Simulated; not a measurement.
# MgO(001) slab, 2 layers: phonon inputs changed, part 2 of 2

Which inputs matter for the phonons of MgO(001) slab, 2 layers, and which break the run?

DFT PBEsol, scalar-relativistic, plane waves, PAW.

So far, highest frequency on the path or at a solved wavevector (cm⁻¹): step 3 (phonons on a q mesh) 681.

**4. Test: a larger cell**

The change under test: a larger cell. A larger cell should soften most modes. Against the base run the input also has a 2×2×1 q mesh, its own field response in place of the typed tensors and a cap on SCF iterations.

input.yaml

```yaml
crystal:
  lattice:
    - [2.1562335746, 2.1562335746, 0.0]
    - [-2.1562335746, 2.1562335746, 0.0]
    - [0.0, 0.0, 29.6906054908]
  atoms:
    - { symbol: Mg, position: [0.0, 0.0, 0.232073051] }
    - { symbol: Mg, position: [0.5, 0.5, 0.307198538] }
    - { symbol: O, position: [0.5, 0.5, 0.2302256323] }
    - { symbol: O, position: [0.0, 0.0, 0.3090459566] }
  periodic: [true, true, false]
kpoints:
  mp_grid: { grid: [8, 8, 1] }
hamiltonian:
  xc: pbesol
scf:
  occupations: { method: fixed }
  max_iter: 50
output:
  eigenvalues: true
phonons:
  method: dfpt
  dielectric: true
  qmesh: [2, 2, 1]
  temperatures: { t_max: 1000, t_step: 50 }
  qpath:
    path: [[0.0, 0.0, 0.0], [0.0, 0.5, 0.0], [0.5, 0.5, 0.0], [0.0, 0.0, 0.0]]
    npoints: 10
  isolated: true
```

Run with:

```sh
> dft run input.yaml --threads 8 --pin off --max-ram 14336MiB --backend cpu --events-out ev --progress --plain --runs-dir out
```

Numbers of over 12 decimals in the logs are rounded to 6 here.

Output:

```text
[...]
Crystal: 4 atoms, lattice volume = 276.084 Å³
Basis set: ecut = 420 eV, 5323 PW (Γ), exchange–correlation on 48×48×400 points (8 copies of the dense FFT grid, shifted against one another)
Bands: 20, of which v1, the nominal top of the filled ones, is band 16 counted from 1 (15 counted from 0)
Symmetry: 16 space group operations
k-points: 21 of 64 (irreducible under 2 space group operations, time reversal used)
[...]
SCF iter   1: F=—  HF=-4950.288655 eV  |F-HF|=—  |Δ(HF+E_count)|=         —  Δρ=5.00e-3  dr2=5.67e-2  ethr=1.77e-3  ⟨swp⟩=6.4  Hψ=2014  notcnv=0  defer=42
[...]
SCF iter   8: F=-4950.275450 eV  HF=-4950.275450 eV  |F-HF|=5.82e-11  |Δ(HF+E_count)|=  5.84e-10  Δρ=1.84e-7  dr2=5.33e-11  ethr=1.00e-12  ⟨swp⟩=22.2  Hψ=4115  notcnv=0
SCF 1 converged in 8 iterations: F = -4950.275450 eV  dr2 = 5.33e-11
  Residual-converged pass: ⟨swp⟩=1.0  Hψ=506  notcnv=0  max |occ|·‖R‖ = 7.0e-9 eV (tolerance 1.0e-8 eV)  dr2=5.33e-11  dr2_onsite=4.13e-11  max |Δocc| = 0.0e0
[...]
Bands: 17, of which v1, the nominal top of the filled ones, is band 16 counted from 1 (15 counted from 0)
k-points: 15 of 100 (irreducible under 8 space group operations)
[...]
Eigensolver: Dense (15 Hₖ)
SCF iter   1: F=—  HF=-4950.275568 eV  |F-HF|=—  |Δ(HF+E_count)|=         —  Δρ=2.00e-4  dr2=2.25e-5  ethr=1.00e-1
[...]
SCF iter   4: F=-4950.275571 eV  HF=-4950.275571 eV  |F-HF|=5.69e-9  |Δ(HF+E_count)|=   2.50e-7  Δρ=2.23e-6  dr2=5.61e-9  ethr=4.31e-9
SCF 1 converged in 4 iterations: F = -4950.275571 eV  dr2 = 5.61e-9
[...]
SCF converged after 8 iterations
Free energy (F): -4950.275450 eV
[...]
Internal energy: -4950.275450 eV  (E = F + TS)
E sigma→0 (E₀):  -4950.275450 eV
Fermi energy:    -5.354895 eV
[...]
--- Band table (eV; the first three rows and the last of 21) ---
  k-point 0: bands = [... 12 lower, -5.8379, -5.8379, -5.3549, -5.3549, -2.2640, -1.0164 (-1.0165°), 0.0644, 0.2947]
  k-point 1: bands = [... 12 lower, -5.9127, -5.8076, -5.7015, -5.3594, -1.7516, -0.8304 (-0.8305°), 0.3423, 0.5429]
  k-point 2: bands = [... 12 lower, -6.6289, -5.7253, -5.6062, -5.3789, -0.7132 (-0.7132°), -0.3228 (-0.3228°), 1.1360, 1.2695]
  k-point 20: bands = [... 12 lower, -7.1006, -7.1006, -5.7502, -5.7502, 2.6919, 2.6919, 4.2062, 4.2062]
  ° read free of the cell's end (the report's vacuum.weakly_bound_levels)
[...]
ASR residual: 6.435e-4 → 0.000e0 eV/Å²; symmetrization residual: 4.145e-6 eV/Å²
[...]
ASR residual per site (eV/Å²): 2.98e-4 6.43e-4 3.57e-4 3.63e-4
[...]
ε∞ (high-frequency dielectric tensor):
        1.457922     0.000000     0.000000
        0.000000     1.457922     0.000000
        0.000000     0.000000     1.138193
[...]
1.081934     0.000000     0.000000
        0.000000     1.081934     0.000000
        0.000000     0.000000     0.326510
[...]
Born effective charges Z* (e; rows j = field, columns β = displacement):
    site 0:
         2.09294    0.00000   -0.00000
        -0.00000    2.09294   -0.00000
         0.00000    0.00000    0.49800
    site 1:
         2.09294    0.00000    0.00000
         0.00000    2.09294   -0.00000
        -0.00000   -0.00000    0.49800
    site 2:
        -2.09294   -0.00000    0.00000
        -0.00000   -2.09294    0.00000
        -0.00000   -0.00000   -0.49800
    site 3:
        -2.09294   -0.00000   -0.00000
        -0.00000   -2.09294   -0.00000
         0.00000    0.00000   -0.49800
  Z* charge neutrality: 1.808e-3 e pre-enforcement
[...]
optical modes at Γ without the LO–TO term, one row a degenerate level:
      ω (cm⁻¹)  modes    IR ((D/Å)²/amu)
        174.17      1             0.0000
        195.12      2             0.0000
        306.19      2            41.8981
        323.79      2             0.0000
        443.50      1             0.0000
        487.23      1             1.1861
--- Phonons (arbitrary-q DFPT): 3 irreducible q on the 2×2×1 mesh ---
[...]
interpolated dispersion: 31 rows × 12 modes
[...]
```

Run time: 51 s. Hardware: 8 threads of Arm Neoverse V2, shared host; peak memory 1.2 GiB.

The run finished. A setting was moved off its sound value on purpose, so it serves as a test and not as the result.

The fault put into the input: a cell 6 % too long on each side.

**5. Test: no field response**

The change under test: no field response. Without Born charges the interpolation lacks the dipole term. Against the base run the input also has a 2×2×1 q mesh.

Edit input.yaml of step 4 so:

```diff
@@ -2,5 +2,5 @@
   lattice:
-    - [2.1562335746, 2.1562335746, 0.0]
-    - [-2.1562335746, 2.1562335746, 0.0]
-    - [0.0, 0.0, 29.6906054908]
+    - [2.0341826175, 2.0341826175, 0.0]
+    - [-2.0341826175, 2.0341826175, 0.0]
+    - [0.0, 0.0, 28.01000518]
   atoms:
@@ -17,3 +17,2 @@
   occupations: { method: fixed }
-  max_iter: 50
 output:
@@ -22,3 +21,2 @@
   method: dfpt
-  dielectric: true
   qmesh: [2, 2, 1]
@@ -28,2 +26 @@
     npoints: 10
-  isolated: true
```

Output:

```text
[...]
Crystal: 4 atoms, lattice volume = 231.805 Å³
Basis set: ecut = 420 eV, 4521 PW (Γ), exchange–correlation on 40×40×384 points (8 copies of the dense FFT grid, shifted against one another)
Bands: 20, of which v1, the nominal top of the filled ones, is band 16 counted from 1 (15 counted from 0)
Symmetry: 16 space group operations
k-points: 15 of 64 (irreducible under 8 space group operations)
[...]
SCF iter   1: F=—  HF=-4950.771014 eV  |F-HF|=—  |Δ(HF+E_count)|=         —  Δρ=5.85e-3  dr2=6.35e-2  ethr=1.77e-3  ⟨swp⟩=6.9  Hψ=1463  notcnv=0  defer=30
[...]
SCF iter   9: F=-4950.755549 eV  HF=-4950.755549 eV  |F-HF|=2.09e-11  |Δ(HF+E_count)|=  5.82e-11  Δρ=3.65e-8  dr2=1.80e-12  ethr=1.00e-12  ⟨swp⟩=21.8  Hψ=2818  notcnv=0
SCF 1 converged in 9 iterations: F = -4950.755549 eV  dr2 = 1.80e-12
[...]
SCF converged after 9 iterations
Free energy (F): -4950.755549 eV
[...]
Internal energy: -4950.755549 eV  (E = F + TS)
E sigma→0 (E₀):  -4950.755549 eV
Fermi energy:    -5.275048 eV
[...]
--- Band table (eV; the first three rows and the last of 15) ---
  k-point 0: bands = [... 12 lower, -5.8559, -5.8559, -5.2750, -5.2750, -1.6669 (-1.6669°), -0.7956 (-0.7962°), 0.2382, 0.4428]
  k-point 1: bands = [... 12 lower, -5.9036, -5.8299, -5.8181, -5.2919, -1.2181 (-1.2181°), -0.5898 (-0.5902°), 0.5516, 0.7096]
  k-point 2: bands = [... 12 lower, -6.8468, -5.7573, -5.7421, -5.3427, -0.2281 (-0.2282°), -0.0092 (-0.0093°), 1.4414, 1.5036]
  k-point 14: bands = [... 12 lower, -7.3496, -7.3496, -5.8672, -5.8672, 4.0659, 4.0659, 4.7451, 4.7451]
  ° read free of the cell's end (the report's vacuum.weakly_bound_levels)
[...]
ASR residual: 4.504e-4 → 0.000e0 eV/Å²; symmetrization residual: 5.971e-6 eV/Å²
[...]
ASR residual per site (eV/Å²): 2.48e-4 4.50e-4 1.29e-4 4.81e-5
[...]
--- Phonons (arbitrary-q DFPT): 3 irreducible q on the 2×2×1 mesh ---
[...]
interpolated dispersion: 31 rows × 12 modes
[...]
zero-point energy: 0.285675 eV/cell   skipped modes (ω ≤ 0): 5, of them read as no rigid motion or as one in doubt: 2 (1.653e-2 modes/cell left out, lowest -14.97 cm⁻¹)   left out of the sums: 1.89e-3 of the cell's modes: C_V's classical limit lies that fraction below 3 k_B per atom; for a crystal, a wire or a layer, F and S can be off by more, and a phonons.interpolated_qmesh denser along its periods is the remedy for the sampling
```

The job ended after 27 s (8 threads; peak memory 0.99 GiB).

Numbers from this step:

```yaml
lowest_frequency_on_the_path: -14.92 cm⁻¹
highest_frequency_on_the_path_or_at_a_solved_wavevector: 604.5 cm⁻¹
lowest_mode_on_the_q_mesh_acoustic_modes_at_gamma_apart: 215.5 cm⁻¹
```

Frequencies (cm⁻¹) solved at each irreducible wavevector; negative means imaginary. Frequencies by wavevector, by row:

```csv
q in reciprocal lattice units,star,mode 1,mode 2,mode 3,mode 4,mode 10,mode 11,mode 12
0 0 0,1,0,0,0,215.5,505.3,505.3,550.7
0 -0.5 0,2,254.2,254.2,298.8,298.8,514,599.6,599.6
-0.5 -0.5 0,1,228,228,271.8,271.8,558.6,586.6,586.6
```

Without the LO-TO term. Patterns of degenerate modes are one choice out of their space. The modes at Γ (shares of kinetic energy by element, %):

```csv
mode,frequency (cm⁻¹),symmetry,Mg %,O %
1,0.0,acoustic,60,40
2,0.0,acoustic,60,40
3,0.0,acoustic,60,40
4,215.5,Eg,66,34
5,215.5,Eg,66,34
6,288.4,A1g,72,28
7,471.5,A1g,28,72
8,489.2,Eu,40,60
9,489.2,Eu,40,60
10,505.3,Eg,34,66
11,505.3,Eg,34,66
12,550.7,A2u,40,60
```

With no field response the modes at Γ move by less than 0.1 cm⁻¹.

**6. Results**

```json
{"highest optical mode at the zone centre (no LO-TO term), base": "551 cm⁻¹", "lowest optical zone-centre mode, base": "215 cm⁻¹", "highest optical mode at the zone centre (no LO-TO term), no field response": "551 cm⁻¹", "lowest optical zone-centre mode, no field response": "215 cm⁻¹"}
```

In words: Of the tests that ran, the largest move (183.0 cm⁻¹) comes with a larger cell. With a larger cell the modes at Γ move by up to 183.0 cm⁻¹, and the result is not to be trusted. With no field response the modes at Γ move by less than 0.1 cm⁻¹. In a sheet or slab the interpolated bending branch near Γ is rough, since the rotational sum rule isn't imposed. Dielectric tensors refer to the cell with its vacuum. The starting cell was built on a prototype and not taken from a measurement. These are harmonic frequencies at zero temperature: anharmonic shifts, linewidths and thermal expansion are left out.

[Logs are printed without paths, hosts, clocks, repeated set-up lines and the standing remarks that a program may print on its own settings, such as how far it seeks lower states.]

[Hosts, paths, dates, database ids (printed as entryN), source tags and the programs' standing remarks are cut or masked in the printed files.]
